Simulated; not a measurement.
## Preparing MgF2 (P4_2/mnm) as a host crystal

Aim: the runs on the perfect crystal MgF2 (P4_2/mnm) that a defect calculation needs first.

Main program and level: unnamed code; plane-wave PAW DFT, PBEsol; relaxation of the defect-free supercell from random displacements, a test of the host's stability.

The cell holds 72 atoms: 24 Mg and 48 F. Its edges and angles: a = 9.277 Å, b = 9.277 Å, c = 9.187 Å, α = 90.0°, β = 90.0°, γ = 90.0°.

```json
{
 "symmetric supercell less the displaced and relaxed one": "0.000 eV"
}
```

In words: The energy fell by 2.038 eV from the randomly displaced start; the atoms end within 0.005 Å of the sites as typed, once the mean shift is taken out. The displaced cell ends within 0.01 eV of the symmetric one, so no lower structure shows in this supercell. All at zero temperature.

What was the input of the first run?

One input that does so (others would too):

File pristine.rattled/input.yaml:

```yaml
crystal:
  lattice:
    - [9.277031, 0.0, 0.0]
    - [0.0, 9.277031, 0.0]
    - [0.0, 0.0, 9.1870524]
  atoms:
    - { symbol: Mg, position: [0.0, 0.0, 0.0] }
    - { symbol: Mg, position: [0.25, 0.25, 0.1666666667] }
    - { symbol: F, position: [0.1516902, 0.1516902, 0.0] }
    - { symbol: F, position: [0.3483098, 0.3483098, 0.0] }
    - { symbol: F, position: [0.0983098, 0.4016902, 0.1666666667] }
    - { symbol: F, position: [0.4016902, 0.0983098, 0.1666666667] }
    - { symbol: Mg, position: [0.0, 0.0, 0.3333333333] }
    - { symbol: Mg, position: [0.25, 0.25, 0.5] }
    - { symbol: F, position: [0.1516902, 0.1516902, 0.3333333333] }
    - { symbol: F, position: [0.3483098, 0.3483098, 0.3333333333] }
    - { symbol: F, position: [0.0983098, 0.4016902, 0.5] }
    - { symbol: F, position: [0.4016902, 0.0983098, 0.5] }
    - { symbol: Mg, position: [0.0, 0.0, 0.6666666667] }
    - { symbol: Mg, position: [0.25, 0.25, 0.8333333333] }
    - { symbol: F, position: [0.1516902, 0.1516902, 0.6666666667] }
    - { symbol: F, position: [0.3483098, 0.3483098, 0.6666666667] }
    - { symbol: F, position: [0.0983098, 0.4016902, 0.8333333333] }
    - { symbol: F, position: [0.4016902, 0.0983098, 0.8333333333] }
    - { symbol: Mg, position: [0.0, 0.5, 0.0] }
    - { symbol: Mg, position: [0.25, 0.75, 0.1666666667] }
    - { symbol: F, position: [0.1516902, 0.6516902, 0.0] }
    - { symbol: F, position: [0.3483098, 0.8483098, 0.0] }
    - { symbol: F, position: [0.0983098, 0.9016902, 0.1666666667] }
    - { symbol: F, position: [0.4016902, 0.5983098, 0.1666666667] }
    - { symbol: Mg, position: [0.0, 0.5, 0.3333333333] }
    - { symbol: Mg, position: [0.25, 0.75, 0.5] }
    - { symbol: F, position: [0.1516902, 0.6516902, 0.3333333333] }
    - { symbol: F, position: [0.3483098, 0.8483098, 0.3333333333] }
    - { symbol: F, position: [0.0983098, 0.9016902, 0.5] }
    - { symbol: F, position: [0.4016902, 0.5983098, 0.5] }
    - { symbol: Mg, position: [0.0, 0.5, 0.6666666667] }
    - { symbol: Mg, position: [0.25, 0.75, 0.8333333333] }
    - { symbol: F, position: [0.1516902, 0.6516902, 0.6666666667] }
    - { symbol: F, position: [0.3483098, 0.8483098, 0.6666666667] }
    - { symbol: F, position: [0.0983098, 0.9016902, 0.8333333333] }
    - { symbol: F, position: [0.4016902, 0.5983098, 0.8333333333] }
    - { symbol: Mg, position: [0.5, 0.0, 0.0] }
    - { symbol: Mg, position: [0.75, 0.25, 0.1666666667] }
    - { symbol: F, position: [0.6516902, 0.1516902, 0.0] }
    - { symbol: F, position: [0.8483098, 0.3483098, 0.0] }
    - { symbol: F, position: [0.5983098, 0.4016902, 0.1666666667] }
    - { symbol: F, position: [0.9016902, 0.0983098, 0.1666666667] }
    - { symbol: Mg, position: [0.5, 0.0, 0.3333333333] }
    - { symbol: Mg, position: [0.75, 0.25, 0.5] }
    - { symbol: F, position: [0.6516902, 0.1516902, 0.3333333333] }
    - { symbol: F, position: [0.8483098, 0.3483098, 0.3333333333] }
    - { symbol: F, position: [0.5983098, 0.4016902, 0.5] }
    - { symbol: F, position: [0.9016902, 0.0983098, 0.5] }
    - { symbol: Mg, position: [0.5, 0.0, 0.6666666667] }
    - { symbol: Mg, position: [0.75, 0.25, 0.8333333333] }
    - { symbol: F, position: [0.6516902, 0.1516902, 0.6666666667] }
    - { symbol: F, position: [0.8483098, 0.3483098, 0.6666666667] }
    - { symbol: F, position: [0.5983098, 0.4016902, 0.8333333333] }
    - { symbol: F, position: [0.9016902, 0.0983098, 0.8333333333] }
    - { symbol: Mg, position: [0.5, 0.5, 0.0] }
    - { symbol: Mg, position: [0.75, 0.75, 0.1666666667] }
    - { symbol: F, position: [0.6516902, 0.6516902, 0.0] }
    - { symbol: F, position: [0.8483098, 0.8483098, 0.0] }
    - { symbol: F, position: [0.5983098, 0.9016902, 0.1666666667] }
    - { symbol: F, position: [0.9016902, 0.5983098, 0.1666666667] }
    - { symbol: Mg, position: [0.5, 0.5, 0.3333333333] }
    - { symbol: Mg, position: [0.75, 0.75, 0.5] }
    - { symbol: F, position: [0.6516902, 0.6516902, 0.3333333333] }
    - { symbol: F, position: [0.8483098, 0.8483098, 0.3333333333] }
    - { symbol: F, position: [0.5983098, 0.9016902, 0.5] }
    - { symbol: F, position: [0.9016902, 0.5983098, 0.5] }
    - { symbol: Mg, position: [0.5, 0.5, 0.6666666667] }
    - { symbol: Mg, position: [0.75, 0.75, 0.8333333333] }
    - { symbol: F, position: [0.6516902, 0.6516902, 0.6666666667] }
    - { symbol: F, position: [0.8483098, 0.8483098, 0.6666666667] }
    - { symbol: F, position: [0.5983098, 0.9016902, 0.8333333333] }
    - { symbol: F, position: [0.9016902, 0.5983098, 0.8333333333] }
basis:
  ecutwfc: 420
  xc_grid: 2
hamiltonian:
  xc: pbesol
kpoints:
  mp_grid: { grid: [1, 1, 1] }
scf:
  occupations: { method: fermi_dirac, width: 0.01 }
  max_iter: 80
output:
  forces: true
relax:
  f_tol: 0.01
  max_steps: 120
  random_displacement: { amplitude: 0.08, seed: 57 }
checkpoint:
  write: "../pristine.rattled.run"
  compress: false
  write_wavefunctions: false
  write_every: 100000
```

Started as:

```bash
dft run input.yaml --threads 1 --pin off --max-ram 7536MiB --backend cpu --events-out ev --progress --plain --runs-dir out
```

Measured cost: 2.6 min on 1 thread of Arm Neoverse N1, shared host (relaxation of atoms, PBEsol, MgF2, 72 atoms, k-mesh 1×1×1, cutoff 420 eV).

[Logs are printed without paths, hosts, clocks, repeated set-up lines and the standing remarks that a program may print on its own settings, such as how far it seeks lower states.]

[Hosts, paths, dates, database ids (printed as entryN), source tags and the programs' standing remarks are cut or masked in the printed files.]

[Runs of the host that timed out are not shown.]

[For some hosts the program warned that the k-mesh of the response run may be too coarse for force constants and the static dielectric constant; such warnings are not always shown.]
